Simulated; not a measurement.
# NbSi2: valence-band photoemission

Wanted: projected DOS of NbSi2, weighted into photoemission and X-ray emission spectra, at several levels of theory.

Program: an electronic-structure code. Level of theory: DFT, PBE, plane-wave PAW, default files, scalar-relativistic, in the first sound run; inputs show where later runs differ. Results are calculated unless marked as measured.

**1. Set-up**

The structure is hexagonal, space group P6_222 (No. 180). Conventional cell: a = 4.819 Å, b = 4.819 Å, c = 6.592 Å, α = 90.00°, β = 90.00°, γ = 120.00°. Nb has 10 Si at 2.62 to 2.84 Å nearest. Si has 5 Si at 2.57 to 2.84 Å and 5 Nb at 2.62 to 2.84 Å nearest. Farther neighbours are not listed.

**2. Self-consistent run, DOS and bands**

The base run gives the projected DOS, from which the spectra are built. The DOS is taken on a denser mesh than the density.

input.yaml

```yaml
crystal:
  lattice:
    - [4.819, 0.0, 0.0]
    - [-2.4095, 4.1733764208, 0.0]
    - [0.0, 0.0, 6.592]
  atoms:
    - { symbol: Nb, position: [0.0, 0.5, 0.1666666667] }
    - { symbol: Nb, position: [0.5, 0.5, 0.8333333333] }
    - { symbol: Nb, position: [0.5, 0.0, 0.5] }
    - { symbol: Si, position: [0.3198, 0.1599, 0.1666666667] }
    - { symbol: Si, position: [0.1599, 0.8401, 0.8333333333] }
    - { symbol: Si, position: [0.8401, 0.6802, 0.5] }
    - { symbol: Si, position: [0.6802, 0.8401, 0.1666666667] }
    - { symbol: Si, position: [0.8401, 0.1599, 0.8333333333] }
    - { symbol: Si, position: [0.1599, 0.3198, 0.5] }
kpoints:
  mp_grid: { grid: [12, 12, 6] }
  band_path:
    path:
      - [[0.0, 0.0, 0.0], [0.5, 0.0, 0.0], [0.333333, 0.333333, 0.0], [0.0, 0.0, 0.0], [0.0, 0.0, 0.5], [0.5, 0.0, 0.5], [0.333333, 0.333333, 0.5], [0.0, 0.0, 0.5]]
      - [[0.5, 0.0, 0.5], [0.5, 0.0, 0.0]]
      - [[0.333333, 0.333333, 0.5], [0.333333, 0.333333, 0.0]]
    npoints: 10
scf:
  occupations: { method: fermi_dirac, width: 0.05 }
  n_extra_bands: 22
hamiltonian:
  xc: pbe
  pseudopotentials: { kind: paw }
output:
  forces: true
  stress: true
  dos:
    projected: true
    de: 0.05
    e_range: [-30, 12]
    nscf_kmesh: { grid: [12, 12, 8] }
  fatbands: true
  write_density: true
  write_potential: true
  elf: true
  volumetric_format: npy
```

Command:

```console
> dft run input.yaml --threads 2 --pin off --max-ram 4096MiB --backend cpu --events-out ev --progress --plain --runs-dir out
```

Numbers of over 12 decimals in the logs are rounded to 6 here.

The program printed:

```text
scf.n_extra_bands = 22 over 32 filled bands (N_el = 63.0): the run solves 54 bands
Engine: dft, aarch64-unknown-linux-gnu
Pseudopotentials: kind: paw
Pseudopotential: Nb, paw, valence charge 13, recommended cutoff 420 eV (normal), Nb.paw
Pseudopotential: Si, paw, valence charge 4, recommended cutoff 420 eV (normal), Si.paw
Functional definition: PBE
  parameter kappa = 0.804
  parameter beta = 0.066725
  exchange = pbe_x(kappa = kappa, mu = beta*pi^2/3)
  correlation = pbe_c(beta = beta)
Crystal: 9 atoms, lattice volume = 132.575 Å³
Basis set: ecut = 420 eV, 2555 PW (Γ), exchange–correlation on 72×72×90 points (8 copies of the dense FFT grid, shifted against one another)
Bands: 54, of which v1, the nominal top of the filled ones, is band 32 counted from 1 (31 counted from 0)
Symmetry: 12 space group operations
Space group: P6222 (ITA 180), of the structure as read, at distance tolerance 5.1e-5 Å
k-points: 76 of 864 (time reversal used)
Non-local potential: Nb, projectors of the file, l = 0: 3, l = 1: 2, l = 2: 2, l = 3: 1
Non-local potential: Si, projectors of the file, l = 0: 2, l = 1: 2, l = 2: 2
PAW form: soft (Blöchl's): semilocal exchange-correlation on the pseudo side does not see the compensation charge
PAW one-centre angular grid: Nb, 590 points (default); XC on 64 Gauss nodes
PAW one-centre angular grid: Si, 110 points (default); XC on 64 Gauss nodes
Initial density: superposition of atomic densities (neutral atoms: chi_scale 0, normalization atom), corrected by the library's trained network
Initial wavefunctions: pseudopotential atomic-orbital guess
Functional: x = pbe(κ = 0.804, μ = 0.219515), c = pbe(β = 0.066725)
SCF iter   1: F=—  HF=-17476.737810 eV  |F-HF|=—  |Δ(HF+E_count)|=         —  Δρ=4.12e-3  dr2=1.22e-2  ethr=1.77e-3  ⟨swp⟩=5.1  Hψ=17486  notcnv=0  defer=467
preconditioner: auto → Kerker (q_TF=auto, 2.410 Å⁻¹)  [metal: Δε(μ)=0.027 eV  Ē_g=9.078 eV  σ=0.050 eV  W_gap=0.14  n_scr=22 (ndim 8)  ℏωp=20.1 eV  f_vac=0.000  D(μ)=3.79/eV (n_scr^D=22)]
SCF iter   2: F=—  HF=-17476.739237 eV  |F-HF|=—  |Δ(HF+E_count)|=   1.43e-3  Δρ=2.40e-3  dr2=4.41e-3  ethr=1.93e-5  ⟨swp⟩=1.0  Hψ=4788  notcnv=0  defer=792
SCF iter   3: F=—  HF=-17476.739901 eV  |F-HF|=—  |Δ(HF+E_count)|=   6.64e-4  Δρ=2.09e-4  dr2=6.45e-5  ethr=7.00e-6  ⟨swp⟩=2.6  Hψ=4448  notcnv=0  defer=792
SCF iter   4: F=—  HF=-17476.739864 eV  |F-HF|=—  |Δ(HF+E_count)|=   3.65e-5  Δρ=7.17e-5  dr2=6.55e-6  ethr=1.02e-7  ⟨swp⟩=2.3  Hψ=4502  notcnv=0  defer=792
SCF iter   5: F=—  HF=-17476.739864 eV  |F-HF|=—  |Δ(HF+E_count)|=   1.51e-7  Δρ=9.69e-6  dr2=1.28e-7  ethr=1.04e-8  ⟨swp⟩=2.1  Hψ=4380  notcnv=0  defer=792
SCF iter   6: F=-17476.739864 eV  HF=-17476.739864 eV  |F-HF|=2.95e-10  |Δ(HF+E_count)|=   2.01e-9  Δρ=1.79e-6  dr2=3.45e-9  ethr=1.59e-10  ⟨swp⟩=13.5  Hψ=26247  notcnv=0
SCF 1 converged in 6 iterations: F = -17476.739864 eV  dr2 = 3.45e-9
  greatest PAW one-centre occupation: 0.998 electrons in one spin orbital (limit 2), on the Nb atom at site 2 (counted from 0), in its partial waves of l = 0
NSCF: frozen V_eff on 93 k-points
NSCF: frozen V_eff on 95 k-points
SCF converged after 6 iterations
Free energy (F): -17476.739864 eV
Harris-Foulkes:  -17476.739864 eV  (|F-HF|=2.95e-10)
Internal energy: -17476.708650 eV  (E = F + TS)
E sigma→0 (E₀):  -17476.724257 eV
Entropy (-TS):   -0.031214 eV (-3.468 meV/atom)
Fermi energy:    14.347699 eV
--- Per-component energies (eV) ---
  E_band       = -154.307423
  E_kinetic    = 1441.714001
  E_local      = -2815.868370  (includes V_loc(G=0)·N_el)
  E_nonlocal   = 508.546918
  E_hartree    = 990.069675
  E_xc         = -867.836332
  E_vxc        = -933.228878  (∫ρ·V_xc dr)
  E_paw        = -12295.390988  (= ΣΔE_a)
  E_vpaw       = -335.609224  (= ΣTr[D̂ρ^β])
  E_aug_tail   = 0.000062  (compensation charges beyond the density's cutoff)
  E_ewald      = -4437.943616
  E_smearing   = -0.031214  (= −TS)
  E_closure    = -0.000000  (closes the sum)
  Σ components = -17476.739864   (vs F -17476.739864, Δ=0.00e0)
--- Forces (eV/Å), atoms counted from 1 ---
  atom   1  Nb     0.00000000     0.00000000     0.00000000
  atom   2  Nb     0.00000000    -0.00000000     0.00000000
  atom   3  Nb     0.00000000     0.00000000     0.00000000
  atom   4  Si    -0.06827684    -0.03941965     0.00000000
  atom   5  Si    -0.06827684     0.03941965     0.00000000
  atom   6  Si     0.00000000     0.07883931    -0.00000000
  atom   7  Si     0.06827684     0.03941965     0.00000000
  atom   8  Si     0.06827684    -0.03941965     0.00000000
  atom   9  Si    -0.00000000    -0.07883931     0.00000000
  max |Σ_I F_I| component: 1.11e-16 eV/Å
--- Stress (GPa, compression-positive) ---
       -0.359799      -0.000000       0.000000
        0.000000      -0.359799       0.000000
        0.000000       0.000000       1.390760
  P = ⅓ Tr σ = 0.2237 GPa (2.237 kbar)
--- Band table (eV; the first three rows and the last of 76) ---
  k-point 0: bands = [... 28 lower, 12.2017, 12.3973, 12.3973, 13.2717, 15.1199, 17.4877, 17.5597, 17.6086, ... 18 higher]
  k-point 1: bands = [... 28 lower, 12.4750, 12.5222, 12.8824, 13.2215, 15.3714, 17.2856, 17.5729, 17.6070, ... 18 higher]
  k-point 2: bands = [... 28 lower, 12.7148, 12.7157, 13.1025, 14.1783, 15.6953, 17.0168, 17.4630, 17.6194, ... 18 higher]
  k-point 75: bands = [... 28 lower, 13.6040, 13.6040, 14.1927, 14.1927, 15.1554, 16.3182, 16.4817, 16.4817, ... 18 higher]
```

Elapsed: 95 s, on 2 threads of Arm Neoverse V2, shared host; peak memory 0.78 GiB.

Reading the cycles: dr2 is the Hartree energy of the density residual (eV), the measure of convergence; HF is the Harris–Foulkes estimate of the energy, which meets the free energy F at convergence.

This step gave:

```yaml
free_energy: -17476.7399 eV
energy_at_zero_smearing: -17476.7243 eV
smearing_term_ts: 0.03121 eV
fermi_energy: 14.35 eV
symmetry_operations: 12
pressure: 0.2237 GPa
zero_of_energy: Fermi level
share_of_occupied_states_in_no_projected_shell: 0.0138 of the occupied states in the window
dos_at_the_fermi_level: 3.770 states/eV/cell
```

The electronic bands at the labelled points (eV, zero at the Fermi level; # counts the bands kept):

```tsv
point	#17	#18	#19	#20	#21	#22	#23	#24
Γ	-2.14	-1.95	-1.95	-1.07	0.78	3.14	3.22	3.27
halfway	-1.64	-1.59	-1.26	-1.25	0.34	1.79	1.99	2.42
M	-1.02	-0.69	-0.10	0.03	0.75	1.20	1.52	2.01
halfway	-1.25	-1.03	0.04	0.19	0.62	1.49	1.86	2.05
K	-1.55	-1.55	0.35	0.35	0.43	2.05	2.05	2.11
halfway	-1.61	-1.30	-1.14	-0.85	0.24	1.37	2.30	2.37
Γ	-2.14	-1.95	-1.95	-1.07	0.78	3.14	3.22	3.27
halfway	-1.74	-1.73	-1.18	-0.83	1.23	2.78	3.15	3.29
A	-1.52	-1.42	-1.42	0.97	0.97	2.73	2.73	3.18
halfway	-1.80	-1.64	-1.63	0.39	0.77	1.51	1.83	2.11
L	-1.80	-1.63	-0.62	-0.27	1.40	1.77	2.27	2.35
halfway	-1.34	-0.58	-0.43	-0.33	1.17	1.82	2.12	2.29
H	-0.74	-0.74	-0.15	-0.15	0.81	1.98	2.14	2.14
halfway	-1.83	-1.60	-1.45	0.19	1.09	1.52	1.62	1.98
A	-1.52	-1.42	-1.42	0.97	0.97	2.73	2.73	3.18
jump to L	-1.80	-1.63	-0.62	-0.27	1.40	1.77	2.27	2.35
halfway	-1.08	-0.89	-0.71	-0.14	1.08	1.54	1.80	2.01
M	-1.02	-0.69	-0.10	0.03	0.75	1.20	1.52	2.01
jump to H	-0.74	-0.74	-0.15	-0.15	0.81	1.98	2.14	2.14
halfway	-1.17	-1.15	0.11	0.20	0.68	1.74	2.07	2.43
K	-1.55	-1.55	0.35	0.35	0.43	2.05	2.05	2.11
```

Of the projections kept (Nb s, Nb d, Si s, Si p, not projected), the largest for each band there; the rest of the weight can lie on other orbitals:

```tsv
point	#17	#18	#19	#20	#21	#22	#23	#24
Γ	Si p 0.85	Nb d 0.71	Nb d 0.71	Si p 0.68	Nb d 0.85	Nb d 0.67	Si s 0.46	Nb d 0.51
M	Nb d 0.79	Nb d 0.78	Nb d 0.86	Nb d 0.53	Nb d 0.81	Si p 0.49	Si p 0.51	Si p 0.43
K	Nb d 0.59	Nb d 0.59	Nb d 0.74	Nb d 0.74	Nb d 0.88	Nb d 0.47	Nb d 0.47	Nb d 0.83
Γ	Si p 0.85	Nb d 0.71	Nb d 0.71	Si p 0.68	Nb d 0.85	Nb d 0.67	Si s 0.46	Nb d 0.51
A	Si p 0.87	Si p 0.69	Si p 0.69	Nb d 0.83	Nb d 0.83	Si p 0.49	Si p 0.49	Nb d 0.77
L	Nb d 0.62	Si p 0.48	Nb d 0.72	Nb d 0.69	Nb d 0.69	Nb d 0.73	Nb d 0.59	Nb d 0.53
```

The DOS has structure finer than the step of the table below, so its rows give means over 0.5 eV, whole bins alone (the curve runs from -14.1 to 7.38 eV). Peaks (eV: height): total -2.42: 11.0, -2.12: 14.1, -1.93: 13.8, 3.67: 9.37; Nb 4d -2.42: 5.09, -2.12: 7.47, -1.93: 7.47, 2.08: 4.59; Si 3p -5.22: 3.78, -2.42: 4.98, -2.12: 5.78, -1.93: 5.59; Si 3s -8.43: 1.73, -7.33: 1.56, -6.72: 1.71, 3.27: 1.30; Nb 5s 3.67: 0.656, 4.38: 0.496, 5.47: 0.553, 6.38: 0.710.

* holds the states left over by the projection beside any projected weight of its own. DOS against E, zero at the Fermi level; means over each step; values in states/eV/cell:

```tsv
E (eV)	total	Nb 4d	Si 3p	Si 3s	Nb 5s	Nb 5p*
-13.0	0	0	0	0	0	0
-12.5	0.269	0.00184	0.0150	0.132	0.118	0.00104
-12.0	0.722	0.00954	0.0880	0.360	0.256	0.00731
-11.5	1.09	0.0291	0.206	0.558	0.282	0.0180
-11.0	1.69	0.0819	0.413	0.901	0.263	0.0369
-10.5	1.37	0.0952	0.386	0.725	0.132	0.0320
-10.0	1.74	0.173	0.526	0.866	0.141	0.0379
-9.5	2.21	0.295	0.661	1.10	0.111	0.0495
-9.0	1.86	0.331	0.582	0.843	0.0698	0.0336
-8.5	2.88	0.579	0.905	1.22	0.137	0.0408
-8.0	1.58	0.357	0.469	0.684	0.0513	0.0213
-7.5	2.44	0.526	0.681	1.11	0.0939	0.0369
-7.0	1.94	0.419	0.536	0.877	0.0800	0.0303
-6.5	2.85	0.615	0.788	1.26	0.134	0.0510
-6.0	1.16	0.284	0.420	0.386	0.0491	0.0175
-5.5	2.44	0.568	1.44	0.251	0.150	0.0342
-5.0	4.19	1.02	2.53	0.382	0.183	0.0705
-4.5	2.94	0.743	1.68	0.308	0.150	0.0576
-4.0	3.81	1.12	2.08	0.344	0.186	0.0784
-3.5	3.61	1.22	1.78	0.378	0.161	0.0778
-3.0	4.44	1.65	2.11	0.443	0.117	0.114
-2.5	7.92	3.62	3.55	0.408	0.117	0.215
-2.0	11.4	5.97	4.79	0.286	0.0732	0.325
-1.5	6.42	3.42	2.50	0.245	0.0244	0.230
-1.0	3.45	2.20	0.981	0.142	0.0114	0.116
-0.5	1.96	1.37	0.450	0.0696	0.00525	0.0661
0.0	3.40	2.44	0.715	0.0983	0.0125	0.136
0.5	2.25	1.69	0.353	0.0886	0.0136	0.109
1.0	2.05	1.46	0.308	0.160	0.0135	0.108
1.5	3.53	1.66	1.05	0.612	0.0524	0.156
2.0	6.31	3.33	1.81	0.763	0.0759	0.329
2.5	6.24	3.09	1.69	0.796	0.193	0.472
3.0	6.37	2.91	1.64	0.865	0.308	0.643
3.5	7.96	3.42	2.12	1.07	0.466	0.882
4.0	6.88	2.47	2.09	0.940	0.460	0.913
4.5	5.85	1.78	2.13	0.713	0.393	0.839
5.0	4.64	1.28	1.78	0.489	0.310	0.775
5.5	5.36	1.20	2.12	0.470	0.420	1.15
6.0	5.08	1.05	2.28	0.310	0.345	1.10
6.5	6.28	1.04	2.92	0.339	0.461	1.53
7.0	5.88	0.894	2.77	0.298	0.359	1.56
```

Sums over each group's atoms; a table of it gives point samples, which can step over narrow peaks. Table of DOS of the group by E, zero at the Fermi level; values in states/eV:

```tsv
E (eV)	Nb1: Nb 4d	Si4: Si 3p	Si4: Si 3s	Nb1: Nb 5s
-13	0	0	0	0
-12	0.00926	0.0870	0.360	0.258
-11	0.0834	0.423	0.927	0.270
-10	0.167	0.514	0.841	0.138
-9	0.344	0.599	0.872	0.0665
-8	0.337	0.440	0.640	0.0479
-7	0.359	0.460	0.747	0.0614
-6	0.264	0.384	0.356	0.0422
-5	0.972	2.38	0.358	0.169
-4	1.14	2.14	0.355	0.191
-3	1.63	2.11	0.447	0.119
-2	6.69	5.30	0.299	0.0771
-1	2.25	0.992	0.145	0.0115
0	2.61	0.784	0.102	0.0131
1	1.52	0.259	0.137	0.0111
2	3.46	1.91	0.795	0.0777
3	2.77	1.60	0.808	0.318
4	2.37	2.01	0.899	0.439
5	1.25	1.72	0.472	0.309
6	1.06	2.30	0.297	0.344
7	0.902	2.78	0.294	0.356
```

This run's widths, added to any smearing of the DOS itself: Gaussian 0.2 eV, Lorentzian 0.05 eV plus 0.05 an eV of depth. Table of intensity by binding energy, zero at the Fermi level; values in % of the maximum within 13 eV:

```tsv
binding energy (eV)	21.2 eV	60 eV	1486.7 eV	5950 eV
-1.0	0.651	0.731	0.760	1.08
-0.5	1.16	1.19	1.28	1.65
0.0	22.5	17.9	21.6	21.3
0.5	24.4	19.9	23.8	24.2
1.0	39.3	34.2	39.0	40.7
1.5	60.7	59.9	61.8	65.3
2.0	98.3	98.8	98.6	99.3
2.5	62.9	70.3	67.8	80.6
3.0	31.3	41.0	38.4	57.3
3.5	22.7	32.5	29.6	48.9
4.0	20.1	31.9	27.2	46.4
4.5	14.9	26.4	21.7	39.7
5.0	16.4	30.5	24.3	44.1
5.5	11.0	21.2	17.6	35.4
6.0	7.39	15.1	15.8	39.0
6.5	10.4	23.5	26.9	73.3
7.0	8.94	20.5	23.8	65.2
7.5	9.27	21.5	25.0	68.7
8.0	7.89	18.4	21.1	57.6
8.5	9.22	22.8	25.8	72.2
9.0	6.91	19.0	21.6	62.3
9.5	5.82	18.9	21.7	66.2
10.0	4.10	15.7	18.1	58.1
10.5	2.81	13.1	15.5	52.2
11.0	2.01	12.5	15.2	54.5
11.5	-	8.85	11.3	43.1
12.0	-	5.70	7.67	30.7
12.5	-	3.02	4.14	16.7
13.0	-	1.38	1.80	6.81
13.5	-	0.830	1.04	3.70
14.0	-	0.589	0.717	2.46
```

Maxima picked by a test of local sharpness, so broad peaks and shoulders can be missing; peaks within 0.45 eV of a curve's cut are left out. Valence peaks, by row:

```tsv
photon energy (eV)	binding energy (eV)	height (% of the maximum within 13 eV)	main shell	its share (%)
21.2	8.45	9.382	Nb 4d	85.45
21.2	7.3	9.8	Nb 4d	86.5
21.2	6.6	10.66	Nb 4d	86.7
21.2	5.15	17.04	Nb 4d	89.99
21.2	1.95	100	Nb 4d	96.82
21.2	0.15	34.46	Nb 4d	98.42
60	8.45	22.95	Si 3s	51.62
60	7.35	22.63	Si 3s	52.56
60	6.6	24.28	Si 3s	50.88
60	5.15	32	Si 3p	55.6
60	4.05	32.07	Si 3p	51.1
60	1.95	100	Nb 4d	58.94
60	0.15	27.31	Nb 4d	75.62
1487	10.75	15.85	Si 3s	78.3
1487	8.45	26.05	Si 3s	64.69
1487	7.35	26.29	Si 3s	64.36
1487	6.6	27.95	Si 3s	62.88
1487	5.15	25.28	Nb 4d	53.64
1487	1.95	100	Nb 4d	85.63
1487	0.15	33.05	Nb 4d	90.76
5950	10.85	55.56	Si 3s	79.63
5950	9.6	66.46	Si 3s	84.73
5950	8.5	72.53	Si 3s	82.94
5950	7.35	72.36	Si 3s	83.53
5950	6.65	76.63	Si 3s	82.01
5950	5.15	46.24	Si 3s	49.98
5950	4.8	43.97	Si 3s	50.45
5950	4	46.45	Si 3s	45.8
5950	2	100	Nb 4d	70.39
5950	0.15	32.48	Nb 4d	76.54
```

Shapes are the site's partial DOS without matrix elements, which overweights lines from ligand s bands. Intensity against emission energy less the core level's binding energy, zero at the Fermi level; read off at these points; values in % of the unpolarised maximum:

```tsv
emission energy less the core level's binding energy (eV)	Nb L-beta2	Si K-beta	Si K-beta, E along x	Si K-beta, E along y	Si K-beta, E along z	Si L2,3
-14.0	1.85	1.11	1.07	1.07	1.19	3.04
-13.0	2.54	2.01	1.93	1.93	2.16	9.27
-12.0	3.80	4.95	4.76	4.76	5.33	36.1
-11.0	6.08	10.4	9.66	9.66	11.8	70.3
-10.0	9.61	15.3	13.7	13.7	18.5	85.1
-9.0	14.0	19.3	18.1	18.1	21.9	94.8
-8.0	17.7	20.1	19.1	19.1	22.1	91.2
-7.0	21.0	21.8	21.8	21.8	22.0	99.9
-6.0	25.5	29.2	31.0	31.0	25.6	58.3
-5.0	34.7	54.2	56.0	56.0	50.7	37.5
-4.0	48.8	58.3	59.7	59.7	55.6	36.4
-3.0	75.5	73.0	72.5	72.5	74.1	43.5
-2.1	99.4	99.8	97.6	97.6	104	33.5
-2.0	99.9	98.8	97.2	97.2	102	31.9
-1.0	77.6	44.2	46.8	46.8	38.9	16.8
0.0	42.9	14.7	15.8	15.8	11.7	5.34
1.0	18.8	3.97	4.11	4.11	3.56	0.747
```

ELF in the ab plane at fractional z = 0.167, with atoms of Nb and Si within 0.2 Å of it. It is the smooth field of the valence electrons, not physical close to the nuclei.

Ten even steps from '0' (0.18) to '9' (0.74), each cell a mean:
```
78998656632378
66765467322388
21111487233795
12200697227961
89720697678513
79920466664149
18811444430286
69304555520596
94158778730599
11597459830255
15972148830000
58723248633444
78522366568997
78766765688898
```
Columns run along a (4.8 Å), rows up along b (4.8 Å). Atoms in or near the plane, at fractional coordinates: Nb at (0.00, 0.50), Si at (0.32, 0.16), Si at (0.68, 0.84).

Electrostatic potential energy in the ab plane at fractional z = 0.167, with atoms of Nb and Si within 0.2 Å of it. With pseudopotentials it is smooth inside the atoms' cores, unlike the true potential.

Values in eV, 14 rows by 14 columns, each cell a mean:
```
 13  10   5   3   7  12  14  10  -5 -29 -38 -29  -5  10
 14  13  11  11  13  14  12  -1 -29 -49 -49 -30  -2  12
 13  10  10  11  13  14   8 -12 -40 -51 -41 -15   7  13
  3  -2  -1   6  12  12   6 -14 -33 -34 -17   4  11  10
-26 -33 -21  -2  10  12   8  -2  -9  -4   7  11   8  -6
-57 -56 -33  -3  11  14  12   9   9  11  13   8 -10 -40
-59 -55 -26   3  13  14  14  13  14  14  11  -2 -34 -58
-58 -40  -8  10  13  13  12  12  14  14   8 -13 -46 -59
-35 -10   7  12   9   3   2   7  12  12   6 -14 -39 -48
 -1   9  11   5 -12 -25 -19  -2  10  12   8  -3 -13 -13
 12  12   5 -18 -41 -46 -30  -3  11  14  11   8   6   8
 14  10  -8 -37 -53 -47 -23   3  13  14  13  12  12  13
 13   6 -17 -40 -45 -30  -4  10  14  12   9   8  10  12
 12   6 -10 -24 -20  -2  10  13  11   2  -8  -8   2  10
```
Columns run along a (4.8 Å; values clipped at the 3rd and 97th percentile), rows up along b (4.8 Å). Atoms in or near the plane, at fractional coordinates: Nb at (0.00, 0.50), Si at (0.32, 0.16), Si at (0.68, 0.84).

Valence density in the ab plane at fractional z = 0.167, with atoms of Nb and Si within 0.2 Å of it. It is the smooth field of the valence electrons, not physical close to the nuclei.

Values in e/Å³, 14 rows by 14 columns, each cell a mean:
```
0.3 0.3 0.4 0.4 0.4 0.3 0.2 0.3 0.3 0.3 0.2 0.3 0.4 0.3
0.3 0.3 0.3 0.3 0.3 0.2 0.3 0.3 0.3 0.1 0.1 0.3 0.4 0.3
0.3 0.3 0.3 0.3 0.2 0.2 0.3 0.4 0.2 0.1 0.2 0.4 0.4 0.3
0.5 0.8 0.7 0.4 0.3 0.3 0.4 0.4 0.3 0.3 0.4 0.4 0.3 0.3
2.2 2.6 1.8 0.7 0.3 0.3 0.3 0.4 0.4 0.4 0.4 0.3 0.4 0.9
4.8 4.6 2.7 0.8 0.3 0.3 0.3 0.3 0.3 0.3 0.3 0.4 1.2 3.3
4.8 4.6 2.2 0.5 0.2 0.2 0.2 0.3 0.2 0.2 0.3 0.8 2.8 4.9
4.8 3.2 1.0 0.3 0.3 0.3 0.3 0.3 0.2 0.2 0.3 1.3 3.7 5.0
2.8 1.2 0.4 0.3 0.3 0.3 0.3 0.3 0.3 0.3 0.4 1.3 3.1 3.9
0.7 0.4 0.3 0.4 0.4 0.3 0.3 0.4 0.3 0.3 0.3 0.7 1.3 1.3
0.3 0.3 0.4 0.4 0.2 0.2 0.3 0.4 0.3 0.2 0.3 0.4 0.4 0.4
0.3 0.3 0.4 0.2 0.1 0.1 0.3 0.3 0.3 0.2 0.3 0.3 0.3 0.3
0.3 0.4 0.4 0.2 0.2 0.3 0.3 0.3 0.2 0.3 0.3 0.4 0.4 0.3
0.3 0.4 0.4 0.4 0.4 0.4 0.3 0.3 0.3 0.4 0.4 0.4 0.4 0.3
```
Columns run along a (4.8 Å), rows up along b (4.8 Å). Atoms in or near the plane, at fractional coordinates: Nb at (0.00, 0.50), Si at (0.32, 0.16), Si at (0.68, 0.84).

Recipe: projected DOS times atomic cross section and asymmetry factor (linear light, 10° from the polarisation), occupied states only, Fermi edge at 77 K, a Lorentzian width of 0.05 eV growing by 0.05 eV per eV of binding energy, and a resolution of 0.2 eV. Curves are cut 10 eV under the photon energy, above any shell that the free atom's threshold puts out of reach, or at the lower edge of the window: 11.2 eV at 21.2 eV, 14.2 eV at 60 eV, 14.2 eV at 1486.7 eV and 14.2 eV at 5950 eV. A star in tables and legends marks shells that hold the states left over by the projection (1.4 % of the filled ones), a stand-in for orbitals that the files don't project on. Matrix elements of the solid and inelastic losses aren't modelled, nor non-dipole terms, which matter above 3 keV.

Share of each shell in the spectrum's area (%), by photon energy:

```tsv
shell	21.2 eV	60 eV	1486.7 eV	5950 eV
Nb 5s	0.1	0.8	2.6	10.7
Nb 4d	93.8	40.3	56.8	24.7
Si 3s	2.3	23.4	32.3	60.7
Si 3p	3.6	35.4	7.8	2.9
```

At the Fermi level the DOS is 3.77 states/eV a cell, and on the broadened curves Nb 4d holds 71 % of the total there.

(Part 1 of 3 ends here.)

[Logs are printed without paths, hosts, clocks, repeated set-up lines and the standing remarks that a program may print on its own settings, such as how far it seeks lower states.]

[Hosts, paths, dates, database ids (printed as entryN), source tags and the programs' standing remarks are cut or masked in the printed files.]

[Maps of the electrostatic potential energy from the program leave out the sawtooth potential of an applied field or a dipole correction, so their vacuum need not be flat; work functions include it.]

[Peak lists hold at most the 14 tallest peaks of each spectrum; further lines can be left out.]
